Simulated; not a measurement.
# From PBEsol to G0W0: MoTe2/MoTe2 (multilayer of trigonal-prismatic sheets), part 2 of 2

How far does one-shot GW move the PBEsol gap of MoTe2/MoTe2 (multilayer of trigonal-prismatic sheets)?

PBEsol, then G0W0 on it, plane waves, PAW. Known limits of the many-body steps: not at the basis limit; coarse mesh for a sheet; no spin-orbit coupling.

So far. Step 3 (The PBEsol band structure): The gap is indirect, with the least direct gap 0.61 eV higher.

### 4. The quasiparticle correction

Now the one-shot GW correction: screening in the RPA, then the self-energy of the levels asked for.

This step: G0W0 on PBEsol, plane waves, PAW.

input.yaml

```yaml
crystal:
  lattice:
    - [3.4387698212, 0.0, 0.0]
    - [-1.7193849106, 2.9780620229, 0.0]
    - [0.0, 0.0, 43.8]
  atoms:
    - { symbol: Mo, position: [0.3333333333, 0.6666666667, 0.4238334462] }
    - { symbol: Te, position: [0.6666666667, 0.3333333333, 0.4653560059] }
    - { symbol: Te, position: [0.6666666667, 0.3333333333, 0.3824001195] }
    - { symbol: Mo, position: [0.6666666667, 0.3333333333, 0.5761665538] }
    - { symbol: Te, position: [0.3333333333, 0.6666666667, 0.6175998805] }
    - { symbol: Te, position: [0.3333333333, 0.6666666667, 0.5346439941] }
  periodic: [true, true, false]
kpoints:
  mp_grid: { grid: [9, 9, 1] }
hamiltonian:
  xc: pbesol
scf:
  occupations: { method: fixed }
  convergence: { dr2_threshold: 1.0e-10 }
gw:
  n_empty_bands: 596
  ecut_chi: 70.0
  qp_bands: [v2, c2]
  qp_kpoints: band_edges
  screening: { model: contour_deformation }
```

Launch:

```sh
$ dft run input.yaml --threads 3 --pin off --max-ram 92160MiB --backend cuda --events-out ev --progress --plain --runs-dir out --devices 1 --max-vram 13GiB
```

Numbers of over 12 decimals in the logs are rounded to 6 here.

What it wrote:

```text
GPUs: using 1 of 1 available (devices: 1).
[...]
GPU FFT provider: cuFFT
GPU libraries: cuBLAS 13.8.2, cuFFT 12.4.0, cuSOLVER 12.3.4
Crystal: 6 atoms, lattice volume = 448.550 Å³
Basis set: ecut = 420 eV, 8715 PW (Γ)
Bands: 56, of which v1, the nominal top of the filled ones, is band 46 counted from 1 (45 counted from 0)
Symmetry: 12 space group operations
[...]
k-points: 12 of 81
[...]
GPU buffer pool allocated for 172800 grid points (all kernels)
[...]
SCF iter   1: F=—  HF=-37402.564544 eV  |F-HF|=—  |Δ(HF+E_count)|=         —  Δρ=3.46e-3  dr2=1.17e-1  ethr=1.77e-3  ⟨swp⟩=7.5  Hψ=3049  notcnv=0  defer=87
[...]
SCF iter  13: F=-37402.562149 eV  HF=-37402.562149 eV  |F-HF|=3.49e-10  |Δ(HF+E_count)|=  1.60e-10  Δρ=2.99e-8  dr2=1.57e-11  ethr=1.00e-12  ⟨swp⟩=2.2  Hψ=1460  notcnv=0
SCF 1 converged in 13 iterations: F = -37402.562149 eV  dr2 = 1.57e-11
[...]
the band table was solved once the SCF had ended and its energy, with any forces and stress, was formed, with the checks that follow a solve (3626 applications of the Hamiltonian). They found nothing against the state; the energy, forces and stress were not computed again (output.eigenvalues in the input reference)
[...]
WARN: eigensolver did not converge (k=0): 2 band(s) unlocked after 6 eigensolves, warm-restarted (20 sweeps on the last) at ethr=1.04e-11 eV (storage-precision floor; scheduled 1.00e-12 eV) (lowest unlocked band 645, counted from 0; max residual 7.00e-4 eV among the unlocked bands, 7.00e-4 eV over every band; other slots of this pass that fall short are told together in one closing line; warning suppressed until the next SCF loop or pass starts)
G₀W₀ screening: q 1/12
[... further progress lines ...]
[...]
SCF converged after 13 iterations
Free energy (F): -37402.562149 eV
[...]
Internal energy: -37402.562149 eV  (E = F + TS)
E sigma→0 (E₀):  -37402.562149 eV
Fermi energy:    -4.585876 eV
[...]
--- Band table (eV; the first three rows and the last of 12) ---
  k-point 0: bands = [... 42 lower, -5.6624, -5.6298, -5.6298, -4.5859, -1.6034 (-1.6034°), -1.6034 (-1.6034°), -1.4201 (-1.4201°), -1.4201 (-1.4201°), ... 6 higher]
  k-point 1: bands = [... 42 lower, -5.8119, -5.6153, -5.5905, -4.7122, -2.2116, -2.1398, -2.1059, -1.9996, ... 6 higher]
  k-point 2: bands = [... 42 lower, -5.8559, -5.8554, -5.7765, -5.4844, -3.2694, -3.0334, -2.6120, -2.5301, ... 6 higher]
  k-point 11: bands = [... 42 lower, -6.7034, -6.7034, -5.0415, -4.8118, -3.5490, -3.5490, -3.5220, -2.7947, ... 6 higher]
  ° read free of the cell's end (the report's vacuum.weakly_bound_levels)
--- G₀W₀: contour deformation, 7 samples at zero and on the imaginary axis and 2 off it, 81 q-points, 596 empty bands' worth ---
  eigenvalues of the whole cell's RPA ε∞ on this k-mesh (on a slab, of 1 + 4πα/V) = 1.2817, 6.9534, 6.9534; static W/v taken at q = 0 is 0.300282
  band pass: the eigensolver left bands unlocked in 1 slot; of largest residual, k=0: 1 band unlocked, the lowest band 646 (counted from 1), max residual 7.00e-4 eV over all its bands; `*` marks the rows of those k-points, and any row can be off: every row's sums read bands of every k-point
  bands read: the sum over 642 bands ends inside a degenerate multiplet in 2 slots, whose members it reads at an even weight; the widest, k=0: bands 642 to 643 (counted from 1) at 1/2 each
  gw.qp_kpoints: band_edges: 10 of 12 stored k-points solved, in 1 pass; an edge of the gap read off the rows below is read off those points alone
    valence top: of the k-points left out ik 5 came nearest to being solved in a further pass, in band 46 (counted from 1, as in the quasiparticle table): it holds the edge there only if its correction is more favourable than any solved in that band by at least 0.427 eV; those differ by 0.253 eV
    conduction bottom: of the k-points left out ik 2 came nearest to being solved in a further pass, in band 47 (counted from 1, as in the quasiparticle table): it holds the edge there only if its correction is more favourable than any solved in that band by at least 0.517 eV; those differ by 0.216 eV
    ik  band        ε_KS         Σx   Σc(E_QP)       V_xc       Z   E_QP_lin       E_QP  E_QP is
     0    45     -5.6298   -19.9481     0.9697   -19.2449  0.7190    -5.3649    -5.3633  root *
     0    46     -4.5859   -18.0475     0.4608   -17.7191  0.7347    -4.4539    -4.4535  root *
     0    47     -1.6034   -12.7165    -3.8634   -17.0659  0.7195    -1.1085    -1.1175  root *
     0    48     -1.6034   -12.7165    -3.8634   -17.0659  0.7195    -1.1085    -1.1175  root *
     1    45     -5.5905   -18.0161     1.0609   -17.0261  0.7229    -5.5196    -5.5195  root
     1    46     -4.7122   -17.7301     0.6107   -17.1984  0.7399    -4.6333    -4.6331  root
     1    47     -2.2116   -12.9976    -3.8249   -17.3622  0.7244    -1.6617    -1.6719  root
     1    48     -2.1398   -12.6461    -3.8422   -17.0138  0.7180    -1.6032    -1.6144  root
     3    45     -5.4425   -17.9758     1.1130   -16.9179  0.7244    -5.3874    -5.3872  root
     3    46     -5.3023   -18.2669     0.9826   -17.3840  0.7240    -5.2029    -5.2027  root
     3    47     -3.4860   -13.9694    -3.7794   -18.3443  0.7156    -2.8781    -2.8905  root
     3    48     -3.1626   -13.7411    -3.9285   -18.2533  0.7111    -2.5648    -2.5789  root
     4    45     -5.1725   -16.7512     1.0214   -15.6681  0.7423    -5.2343    -5.2342  root
     4    46     -4.9106   -17.1018     0.8685   -16.2216  0.7434    -4.9223    -4.9223  root
     4    47     -3.2455   -16.0296    -3.9325   -20.6644  0.6979    -2.5225    -2.5432  root
     4    48     -3.1849   -14.4532    -4.1463   -19.2355  0.7026    -2.5309    -2.5489  root
     6    45     -5.4864   -18.7708     1.0538   -17.8826  0.7087    -5.3216    -5.3208  root
     6    46     -5.3505   -18.8452     0.9701   -18.0469  0.7135    -5.1795    -5.1787  root
     6    47     -3.7630   -13.4031    -3.3267   -17.2599  0.7287    -3.2250    -3.2329  root
     6    48     -3.3143   -13.3545    -3.6043   -17.5103  0.7220    -2.7522    -2.7630  root
     7    45     -5.2805   -17.6180     0.8606   -16.8475  0.7205    -5.1907    -5.1905  root
     7    46     -5.1153   -17.8168     0.8108   -17.1043  0.7246    -5.0173    -5.0170  root
     7    47     -3.6195   -14.2143    -3.5835   -18.3932  0.7176    -3.0130    -3.0241  root
     7    48     -3.1923   -14.3255    -3.7765   -18.6985  0.7102    -2.5817    -2.5958  root
     8    45     -5.2064   -16.8225     0.7822   -16.0743  0.7263    -5.1723    -5.1723  root
     8    46     -4.9710   -17.3629     0.6705   -16.7747  0.7281    -4.8888    -4.8886  root
     8    47     -3.2771   -15.6314    -3.9705   -20.2834  0.6997    -2.5763    -2.5956  root
     8    48     -3.1740   -15.5861    -4.0830   -20.3466  0.6964    -2.4763    -2.4965  root
     9    45     -5.3531   -18.2458     0.8276   -17.5918  0.7091    -5.1803    -5.1795  root
     9    46     -5.1906   -18.3874     0.7664   -17.7971  0.7134    -5.0153    -5.0145  root
     9    47     -3.8482   -13.7799    -3.3147   -17.6427  0.7261    -3.2918    -3.3001  root
     9    48     -3.2637   -13.5311    -3.6256   -17.7082  0.7190    -2.7008    -2.7122  root
    10    45     -5.2060   -17.5877     0.6053   -17.1407  0.7126    -5.0484    -5.0478  root
    10    46     -4.9947   -18.0234     0.4734   -17.7476  0.7139    -4.7980    -4.7971  root
    10    47     -3.4927   -14.7327    -3.7179   -19.0706  0.7118    -2.8594    -2.8726  root
    10    48     -3.2558   -15.3238    -4.0095   -19.9900  0.7004    -2.5811    -2.5992  root
    11    45     -5.0415   -17.6734     0.4209   -17.4451  0.7122    -4.8497    -4.8489  root
    11    46     -4.8118   -18.1853     0.2667   -18.1598  0.7120    -4.5717    -4.5706  root
    11    47     -3.5490   -15.3820    -3.8123   -19.8557  0.7056    -2.8724    -2.8876  root
    11    48     -3.5490   -15.3820    -3.8123   -19.8557  0.7056    -2.8724    -2.8876  root
```

Run time: 5.2 min. Hardware: 1 × NVIDIA H100 80GB HBM3 (shared by 6 runs) with 3 threads of AMD EPYC 7R13 (Zen 3), shared host; peak memory 3.3 GiB; 9.2 min of CPU time.

This step gave:

* bands summed: 642
* plane waves in the screening matrix: 629
* q-points in the mesh: 81
* G0W0 gap on the mesh: 1.153 eV
* k of the valence top: 0, 0, 0
* k of the conduction bottom: 0.2222, 0.2222, 0
* starting gap on the mesh: 0.7376 eV
* Z at the valence top: 0.7347
* Z at the conduction bottom: 0.7261
* least direct G0W0 gap on the computed points: 1.683 eV

The gap on the mesh goes from 0.74 eV to 1.15 eV, a correction of +0.42 eV. Between the two edge states, bare exchange in place of the xc potential would open the gap by 4.19 eV, and correlation takes back 3.78 eV. The start differs from the 0.65 eV found before because this mesh misses an edge.

Limits: finite bands, cutoff and mesh; coarse mesh for a sheet; no spin-orbit coupling. v1 is the top filled band, c1 the lowest empty one. Levels before and after the correction, in eV, zero at the valence-band top of each column:

|  | conduction bottom | valence top |
| --- | --- | --- |
| Kohn-Sham | 0.74 | 0.00 |
| G0W0 | 1.15 | 0.00 |

|  | level | occupation | energy (eV) |
| --- | --- | --- | --- |
| Kohn-Sham | Γ v2 | 2 | -1.044 |
| Kohn-Sham | Γ v1 | 2 | 0.000 |
| Kohn-Sham | Γ c1-c2 | 0 | 2.982 |
| Kohn-Sham | (0.222 0.222 0) v2 | 2 | -0.767 |
| Kohn-Sham | (0.222 0.222 0) v1 | 2 | -0.605 |
| Kohn-Sham | (0.222 0.222 0) c1 | 0 | 0.738 |
| Kohn-Sham | (0.222 0.222 0) c2 | 0 | 1.322 |
| G0W0 | Γ v2 | 2 | -0.910 |
| G0W0 | Γ v1 | 2 | 0.000 |
| G0W0 | Γ c1-c2 | 0 | 3.336 |
| G0W0 | (0.222 0.222 0) v2 | 2 | -0.726 |
| G0W0 | (0.222 0.222 0) v1 | 2 | -0.561 |
| G0W0 | (0.222 0.222 0) c1 | 0 | 1.153 |
| G0W0 | (0.222 0.222 0) c2 | 0 | 1.741 |

The parts of the quasiparticle energy at the two band edges (eV; QP = start + Σx + Σc − Vxc):

| run | edge | start | Σx | Σc | Vxc | Z | QP |
| --- | --- | --- | --- | --- | --- | --- | --- |
| G0W0 | valence top | -4.59 | -18.05 | 0.46 | -17.72 | 0.73 | -4.45 |
| G0W0 | conduction bottom | -3.85 | -13.78 | -3.31 | -17.64 | 0.73 | -3.30 |

The mesh misses an edge: the PBEsol gap is 0.74 eV on it and 0.65 eV over path and its own mesh together. Taking the shift of +0.42 eV as rigid gives 1.06 eV for the zone.

### 5. Spin-orbit coupling

The many-body steps leave out spin-orbit coupling, so its effect is taken from a two-component run, with twice the bands.

This step: DFT, PBEsol with spin-orbit coupling, plane waves, PAW.

input.yaml, the sections that differ from step 4:

```yaml
kpoints:
  mp_grid: { grid: [6, 6, 1] }
  band_path:
    path:
      - [0.0, 0.0, 0.0]
      - [0.5, 0.0, 0.0]
      - [0.3333333333, 0.3333333333, 0.0]
      - [0.2, 0.2, 0.0]
    npoints: 1
scf:
  occupations: { method: fermi_dirac, width: 0.02 }
  n_extra_bands: 12
magnetization:
  noncollinear: true
  spin_orbit: true
output:
  eigenvalues: true
  forces: true
  stress: true
# crystal, hamiltonian: as in step 4
# gw: removed
```

What it wrote:

```text
[...]
GPUs: using 1 of 1 available (devices: 1).
[...]
non-collinear run that drives no moment, with spin-orbit: no starting moment large enough to seed its density (crystal.atoms[].spin), no starting occupations that ask for one, no magnetisation constraint and no magnetic field, so the semilocal B_xc is pinned to zero
[...]
GPU FFT provider: cuFFT
GPU libraries: cuBLAS 13.8.2, cuFFT 12.4.0, cuSOLVER 12.3.4
Crystal: 6 atoms, lattice volume = 448.550 Å³
Basis set: ecut = 420 eV, 8715 PW (Γ), exchange–correlation on 48×48×600 points (8 copies of the dense FFT grid, shifted against one another)
Bands: 104, of which v1, the nominal top of the filled ones, is band 92 counted from 1 (91 counted from 0)
Symmetry: 12 space group operations + 12 with time reversal
[...]
k-points: 7 of 36
Projection manifold: j_resolved (fully-relativistic pseudo-atomic orbitals)
[...]
GPU buffer pool allocated for 172800 grid points (all kernels)
[...]
SCF iter   1: F=—  HF=-37416.878273 eV  |F-HF|=—  |Δ(HF+E_count)|=         —  Δρ=2.81e-2  dr2=4.67e0  dr2_m=0.00e0 (ungated)  ethr=3.10e-3  |M|=0.00e0 ∫|m|=0.00e0 μB  |m|>n=0.0e0 m-floor=0.0e0 τ_xc=0.0e0  β_m=0.30  ⟨swp⟩=12.0  Hψ=2472  notcnv=0
[...]
spin=Noncollinear: Resta preconditioning applied to the charge; magnetization (m_x, m_y, m_z) channels mix plain (no charge-response kernel on spin).
[...]
site 1: m = (+0.0000, +0.0000, +0.0000) μB, |m| = 0.0000 μB  (R = 1.11 Å)
  site 2: m = (+0.0000, +0.0000, +0.0000) μB, |m| = 0.0000 μB  (R = 1.11 Å)
  site 3: m = (+0.0000, +0.0000, +0.0000) μB, |m| = 0.0000 μB  (R = 1.11 Å)
  site 4: m = (+0.0000, +0.0000, +0.0000) μB, |m| = 0.0000 μB  (R = 1.11 Å)
  site 5: m = (+0.0000, +0.0000, +0.0000) μB, |m| = 0.0000 μB  (R = 1.11 Å)
Free energy (F): -37415.448905 eV
[...]
Internal energy: -37415.448905 eV  (E = F + TS)
E sigma→0 (E₀):  -37415.448905 eV
Fermi energy:    -4.208622 eV
[...]
--- Forces (eV/Å), atoms counted from 1 ---
  atom   1  Mo     0.00000000    -0.00000000    -0.08324009
  atom   2  Te    -0.00000000     0.00000000    -0.03672605
  atom   3  Te    -0.00000000     0.00000000    -0.12394118
  atom   4  Mo    -0.00000000     0.00000000     0.08324009
  atom   5  Te     0.00000000    -0.00000000     0.12394118
  atom   6  Te     0.00000000    -0.00000000     0.03672605
  max |Σ_I F_I| component: 2.08e-17 eV/Å
--- 2D stress c σ (N/m, compression-positive) ---
        4.577160       0.000000       0.000000
        0.000000       4.577160       0.000000
        0.000000       0.000000       0.000000
  P = ½ c Tr σ = 4.5772 N/m
--- Band table (eV; the first three rows and the last of 7) ---
  k-point 0: bands = [... 88 lower, -5.4997, -5.4997, -4.5719, -4.5719, -1.9357 (-1.9357°), -1.9357 (-1.9357°), -1.7709 (-1.7709°), -1.7709 (-1.7709°), ... 8 higher]
  k-point 1: bands = [... 88 lower, -5.5489, -5.5489, -5.0193, -5.0193, -2.8014, -2.8014, -2.6915, -2.6915, ... 8 higher]
  k-point 2: bands = [... 88 lower, -5.3928, -5.3928, -5.2645, -5.2645, -3.4627, -3.4627, -3.1616, -3.1616, ... 8 higher]
  k-point 6: bands = [... 88 lower, -5.0575, -5.0575, -4.7495, -4.7495, -3.5599, -3.5599, -3.5563, -3.5563, ... 8 higher]
  ° read free of the cell's end (the report's vacuum.weakly_bound_levels)
[key lines of the parts left out:]
SCF converged after 10 iterations
Magnetization: |M| = 0.0000 μB,  M = (+0.0000, +0.0000, +0.0000) μB
```

It took 8.3 s on 1 × NVIDIA H100 80GB HBM3 (shared by 6 runs) with 3 threads; peak memory 1.2 GiB.

Numbers from this step:

| Item | Value |
| --- | --- |
| gap | 0.6567 eV |
| valence top at | Γ |
| conduction bottom at | k = (0.200, 0.200, 0.000) |
| least direct gap | 1.190 eV |
| cell height | 43.8 Å |
| thickness between outer atoms | 10.30 Å |
| ionisation potential (top face) | 4.572 eV |
| electron affinity (top face) | 3.915 eV |

The gap stands +0.01 eV against PBEsol.

With spin-orbit coupling the PBEsol gap goes from 0.648 eV to 0.657 eV, a change of +0.009 eV, read at the same corners and edge points and on the mesh. Added to the G0W0 gap, 1.064 eV (1.153 eV on the mesh, less 0.089 eV for edges off it), it gives 1.073 eV.

### 6. Results

```yaml
pbesol_gap: 0.65 eV, indirect
g0w0_gap_on_the_mesh: 1.15 eV, from k = Γ to k = (0.222, 0.222, 0.000)
g0w0_gap_over_the_zone_rigid_shift: 1.06 eV
with_the_spin_orbit_change: 1.07 eV
gw_settings: 9×9×1 mesh, 596 empty bands, screening to 70 eV
known_limits: not at the basis limit; coarse mesh for a sheet
```

G0W0 changes the gap by +0.42 eV, from 0.74 eV to 1.15 eV on the mesh: the valence edge shifts by +0.13 eV and the conduction edge by +0.55 eV on the run's own scale; in a sheet such absolute shifts are far from their band limit. Z is 0.73 and 0.73 at the edges, as usual for well-defined quasiparticles. The GW step took 5.2 min, about 17 times the 18 s of the PBEsol step. The run is at finite bands, cutoff and mesh; with a second rung (284 bands and 38 eV gave 1.08 eV, 642 bands and 70 eV 1.15 eV), a line in one over the bands estimates the limit at 1.21 eV on this mesh. The mesh in the plane is coarse for a sheet; gap and any exciton binding can still move on denser ones.

[Paths, hosts, dates, memory and timing lines, banners, echoed tables and standing remarks are left out of the program output.]

[Logs are printed without paths, hosts, clocks, repeated set-up lines and the standing remarks that a program may print on its own settings, such as how far it seeks lower states.]

[Runs of the session that timed out or met a known fault of the program may be left out.]

[Cells called generated may have been cut or substituted from an entry of the Crystallography Open Database or the Materials Project.]

[Hosts, paths, dates, database ids (printed as entryN), source tags and the programs' standing remarks are cut or masked in the printed files.]
